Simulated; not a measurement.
# Simulated STM of Cu(111)-(2x2)-Na surface alloy, part 4 of 4

What would an STM show on Cu(111)-(2x2)-Na surface alloy at several biases?

Plane-wave DFT, LDA, built-in PAW (the session's first sound run).

So far, work function, upper face (eV): step 2 (relaxing the slab, LDA) 3.06; step 3 (images and spectra, LDA) 3.05; step 4 (another functional: hamiltonian.xc = "rpbe") 2.69; step 5 (another functional: hamiltonian.xc = "pbe") 2.81.

### 7. A changed input

This step: plane-wave DFT, LDA, built-in PAW; Tersoff-Hamann images, but for the change named below.

Another changed input: it repeats the earlier run that gave the images with hamiltonian.xc from lda to rpbe and crystal.symmetry to detect: false; its output block differs too.

input.yaml

```yaml
crystal:
  lattice:
    - [5.1053109602, 0.0, 0.0]
    - [2.5526554801, 4.4213289857, 0.0]
    - [0.0, 0.0, 24.0967034153]
  atoms:
    - { symbol: Cu, position: [0.0, 0.0, 0.3527453467] }
    - { symbol: Cu, position: [0.0, 0.5, 0.3527453467] }
    - { symbol: Cu, position: [0.5, 0.0, 0.3527453467] }
    - { symbol: Cu, position: [0.5, 0.5, 0.3527453467] }
    - { symbol: Cu, position: [0.1666666667, 0.1666666667, 0.4392399362] }
    - { symbol: Cu, position: [0.1666666667, 0.6666666667, 0.4392399362] }
    - { symbol: Cu, position: [0.6666666667, 0.1666666667, 0.4392399362] }
    - { symbol: Cu, position: [0.6666666667, 0.6666666667, 0.4392399362] }
    - { symbol: Cu, position: [0.3362750577, 0.3362750577, 0.521101655] }
    - { symbol: Cu, position: [0.3362750577, 0.8274498847, 0.521101655] }
    - { symbol: Cu, position: [0.8274498847, 0.3362750577, 0.521101655] }
    - { symbol: Cu, position: [0.8333333333, 0.8333333333, 0.5204167343] }
    - { symbol: Cu, position: [-5.04698e-05, -5.04698e-05, 0.6002090481] }
    - { symbol: Cu, position: [-5.04698e-05, 0.5001009395, 0.6002090481] }
    - { symbol: Cu, position: [0.5001009395, -5.04698e-05, 0.6002090481] }
    - { symbol: Na, position: [0.5, 0.5, 0.6553190272] }
  symmetry: { detect: false }
kpoints:
  mp_grid: { grid: [12, 12, 1] }
hamiltonian:
  xc: rpbe
scf:
  occupations: { method: fermi_dirac, width: 0.05 }
  convergence: { dr2_threshold: 1.0e-09 }
  n_extra_bands: 31
efield:
  axis: 3
  dipole_correction: true
  ramp_position: 0.97
  ramp_width: 0.06
output:
  band_densities: [{ e_range: [-0.4, 0] }, { e_range: [0, 0.4] }]
  write_potential: true
  write_density: true
  volumetric_format: npy
```

Command:

```console
> dft run input.yaml --threads 4 --pin off --max-ram 12288MiB --backend cpu --events-out ev --progress --plain --runs-dir out
```

Numbers of over 12 decimals in the logs are rounded to 6 here.

The log of the run:

```text
[...]
Crystal: 16 atoms, lattice volume = 543.917 Å³
Basis set: ecut = 420 eV, 10659 PW (Γ)
Bands: 178, of which v1, the nominal top of the filled ones, is band 147 counted from 1 (146 counted from 0)
Symmetry: 1 space group operations
k-points: 74 of 144 (time reversal used)
[...]
SCF iter   1: F=—  HF=-100941.124831 eV  |F-HF|=—  |Δ(HF+E_count)|=         —  Δρ=6.60e-3  dr2=1.71e-1  ethr=1.77e-3  p=0.229 e·Å  D=7.61e-2 V/Å  ΔV_dip=-1.83 eV  dr2_dipole=1.99e-2  V_vac-E_F(+/−)=2.81/4.64 eV  ⟨swp⟩=6.6  Hψ=52849  notcnv=0  defer=993
[...]
SCF iter  14: F=-100941.121970 eV  HF=-100941.121970 eV  |F-HF|=7.86e-10  |Δ(HF+E_count)|=  6.69e-10  Δρ=2.37e-7  dr2=3.58e-10  ethr=1.00e-12  p=0.243 e·Å  D=8.08e-2 V/Å  ΔV_dip=-1.95 eV  dr2_dipole=1.96e-11  V_vac-E_F(+/−)=2.69/4.64 eV  ⟨swp⟩=14.7  Hψ=57034  notcnv=0
SCF 1 converged in 14 iterations: F = -100941.121970 eV  dr2 = 3.58e-10
[...]
SCF converged after 14 iterations
Free energy (F): -100941.121970 eV
[...]
Internal energy: -100941.076342 eV  (E = F + TS)
E sigma→0 (E₀):  -100941.099156 eV
Entropy (-TS):   -0.045627 eV (-2.852 meV/atom)
Fermi energy:    3.364469 eV
Dipole field:    D = 0.080771 V/Å  (p = 0.242786 e·Å, saw-weighted, corrected)
Work function:   Φ+ = 2.6887 eV   Φ− = 4.6350 eV
[...]
--- Band table (eV; the first three rows and the last of 74) ---
  k-point 0: bands = [... 143 lower, 2.9836, 3.1882, 3.1908, 3.1908, 4.1449, 4.2687, 4.2687, 4.7589, ... 27 higher]
  k-point 1: bands = [... 143 lower, 2.7557, 3.0936, 3.2067, 3.3006, 3.6832, 4.1189, 4.1737, 4.7510, ... 27 higher]
  k-point 2: bands = [... 143 lower, 2.5085, 2.8263, 3.1764, 3.2301, 3.6514, 3.9252, 4.0758, 4.4570, ... 27 higher]
  k-point 73: bands = [... 143 lower, 2.3279, 2.3785, 3.2151, 3.2736, 3.8766, 4.0437, 4.0809, 4.4355, ... 27 higher]
--- Band densities, each state counted as filled ---
  window                                       electrons  max residual (eV)  cut levels
  e_range: [-0.4, 0]                            2.666667             2.4e-6           0
  e_range: [0, 0.4]                             1.166667             1.6e-5           0
```

Elapsed: 6.2 min, on 4 threads of Arm Neoverse V2, shared host; peak memory 7.1 GiB; 25 min of CPU time.

Numbers from this step:

| Item | Value |
| --- | --- |
| energy at zero smearing | -100941.0992 eV |
| work function, upper face | 2.689 eV |
| work function, lower face | 4.635 eV |
| dipole along the normal | 0.2428 e·Å |
| decay constant at -0.4 V | 0.8391 Å⁻¹ |
| decay constant at +0.4 V | 0.7854 Å⁻¹ |
| step between the vacuum levels | -1.946 eV |

Tip height over the top atom over a1 and a2. Constant current at the density 1.077e-04 e/Å^3, sample bias -0.4 V.

Values in Å, 12 rows by 16 columns, each cell a mean:
```
2.987 2.987 2.986 2.985 2.984 2.984 2.985 2.986 2.987 2.987 2.986 2.985 2.984 2.984 2.985 2.986
2.989 2.993 2.996 2.998 2.999 2.999 2.999 2.998 2.997 2.994 2.990 2.987 2.984 2.983 2.983 2.985
2.990 2.996 3.004 3.010 3.015 3.018 3.020 3.019 3.015 3.009 3.002 2.995 2.988 2.985 2.983 2.985
2.990 2.997 3.006 3.015 3.024 3.031 3.035 3.035 3.031 3.024 3.015 3.005 2.996 2.989 2.986 2.986
2.988 2.994 3.003 3.014 3.026 3.037 3.044 3.047 3.046 3.041 3.031 3.019 3.007 2.997 2.990 2.986
2.984 2.988 2.996 3.007 3.020 3.033 3.044 3.049 3.050 3.047 3.040 3.029 3.015 3.002 2.993 2.986
2.979 2.979 2.984 2.993 3.005 3.019 3.033 3.043 3.048 3.048 3.043 3.034 3.020 3.006 2.994 2.984
2.974 2.971 2.973 2.980 2.990 3.003 3.017 3.030 3.039 3.042 3.040 3.033 3.021 3.007 2.994 2.982
2.971 2.965 2.963 2.967 2.974 2.984 2.996 3.009 3.020 3.026 3.028 3.024 3.017 3.006 2.994 2.982
2.972 2.965 2.961 2.961 2.965 2.973 2.983 2.994 3.004 3.011 3.015 3.014 3.010 3.003 2.993 2.983
2.977 2.970 2.965 2.963 2.964 2.968 2.974 2.982 2.990 2.995 2.999 3.000 3.000 2.997 2.992 2.985
2.982 2.977 2.973 2.970 2.970 2.971 2.975 2.979 2.984 2.988 2.990 2.991 2.991 2.991 2.989 2.986
```
Columns: a1 from 0 to 0.944; rows upwards: a2 from 0 to 0.944.

Tip height over the top atom over a1 and a2. Constant current at the density 1.349e-04 e/Å^3, sample bias +0.4 V.

Values in Å, 12 rows by 16 columns, each cell a mean:
```
2.96 2.97 2.98 2.98 2.99 2.99 2.98 2.98 2.97 2.96 2.95 2.94 2.93 2.93 2.93 2.94
2.95 2.97 2.99 3.00 3.01 3.01 3.01 3.00 2.99 2.97 2.96 2.94 2.93 2.92 2.92 2.93
2.95 2.97 2.99 3.02 3.03 3.05 3.05 3.05 3.03 3.01 2.99 2.96 2.94 2.93 2.93 2.93
2.95 2.97 3.00 3.02 3.05 3.07 3.08 3.08 3.07 3.05 3.02 3.00 2.97 2.95 2.94 2.94
2.95 2.97 2.99 3.02 3.05 3.08 3.09 3.10 3.10 3.08 3.06 3.03 3.01 2.98 2.96 2.95
2.96 2.97 2.99 3.01 3.04 3.07 3.09 3.10 3.11 3.10 3.08 3.06 3.03 3.00 2.98 2.96
2.96 2.96 2.97 2.99 3.02 3.05 3.07 3.09 3.10 3.10 3.09 3.07 3.05 3.02 3.00 2.97
2.96 2.96 2.96 2.98 3.00 3.02 3.04 3.07 3.08 3.09 3.08 3.07 3.05 3.03 3.00 2.98
2.96 2.95 2.95 2.96 2.97 2.99 3.01 3.03 3.04 3.05 3.05 3.05 3.04 3.02 3.00 2.98
2.96 2.95 2.95 2.95 2.96 2.97 2.98 2.99 3.01 3.02 3.02 3.02 3.02 3.01 2.99 2.98
2.96 2.96 2.95 2.95 2.95 2.96 2.96 2.97 2.97 2.98 2.98 2.98 2.98 2.98 2.97 2.97
2.96 2.96 2.96 2.96 2.96 2.96 2.96 2.96 2.96 2.96 2.96 2.95 2.95 2.95 2.96 2.96
```
Columns: a1 from 0 to 0.944; rows upwards: a2 from 0 to 0.944.

```
                                    quantity  this run  earlier run  difference
              work function, upper face (eV)     2.689        3.045       -0.36
              work function, lower face (eV)     4.635        5.165       -0.53
               dipole along the normal (e·Å)    0.2428       0.2644      -0.022
              decay constant at -0.4 V (Å⁻¹)    0.8391       0.9171      -0.078
corrugation at -0.4 V, setpoint from 3 Å (Å)   0.09082      0.06959       0.021
              decay constant at +0.4 V (Å⁻¹)    0.7854       0.8677      -0.082
corrugation at +0.4 V, setpoint from 3 Å (Å)    0.1875       0.1508       0.037
```

What moves beyond 0.01 in its unit (for the dipole 0.5 % and 5e-5 e·Å, for corrugations under 0.1 Å a tenth of their size): work function, lower face (-0.53 eV), work function, upper face (-0.356 eV), dipole along the normal (-0.0216 e·Å), decay constant at +0.4 V (-0.0823 Å⁻¹) and decay constant at -0.4 V (-0.078 Å⁻¹), among others.

### 8. Outcome

* work function: 3.05 eV
* filled states, sample bias -0.05 V, setpoint the mean density at 3 Å: corrugation 0.24 Å, highest over Na
* filled states, sample bias -0.05 V, setpoint the mean density at 4.5 Å: corrugation 0.093 Å, highest over Na
* filled states, sample bias -0.4 V, setpoint the mean density at 3 Å: corrugation 0.070 Å, highest over Na
* filled states, sample bias -0.4 V, setpoint the mean density at 4.5 Å: corrugation 0.022 Å, highest over Na
* filled states, sample bias -1.2 V, setpoint the mean density at 3 Å: corrugation 0.076 Å, highest over Na
* filled states, sample bias -1.2 V, setpoint the mean density at 4.5 Å: corrugation 0.027 Å, highest over Na
* empty states, sample bias +0.4 V, setpoint the mean density at 3 Å: corrugation 0.15 Å, highest over Na
* empty states, sample bias +0.4 V, setpoint the mean density at 4.5 Å: corrugation 0.063 Å, highest over Na
* empty states, sample bias +1.2 V, setpoint the mean density at 3 Å: corrugation 0.13 Å, highest over Na
* empty states, sample bias +1.2 V, setpoint the mean density at 4.5 Å: corrugation 0.054 Å, highest over Na

What this shows: The bright spots lie over Na in the filled states and over Na in the empty states, with corrugations from 0.022 to 0.24 Å. Between 3 and 5 Å the density falls as exp(−2κz) with κ from 0.82 to 0.96 Å⁻¹, so the current drops by a factor of 5.2 to 6.8 per ångström. Windows of 0.1 eV or less hold few states of the mesh, so their images are sensitive to sampling. The Tersoff-Hamann model takes an s-wave tip and leaves out forces between tip and sample. The in-plane cell was held at the value typed in, not relaxed.

[Logs are printed without paths, hosts, clocks, repeated set-up lines and the standing remarks that a program may print on its own settings, such as how far it seeks lower states.]

[Hosts, paths, dates, database ids (printed as entryN), source tags and the programs' standing remarks are cut or masked in the printed files.]
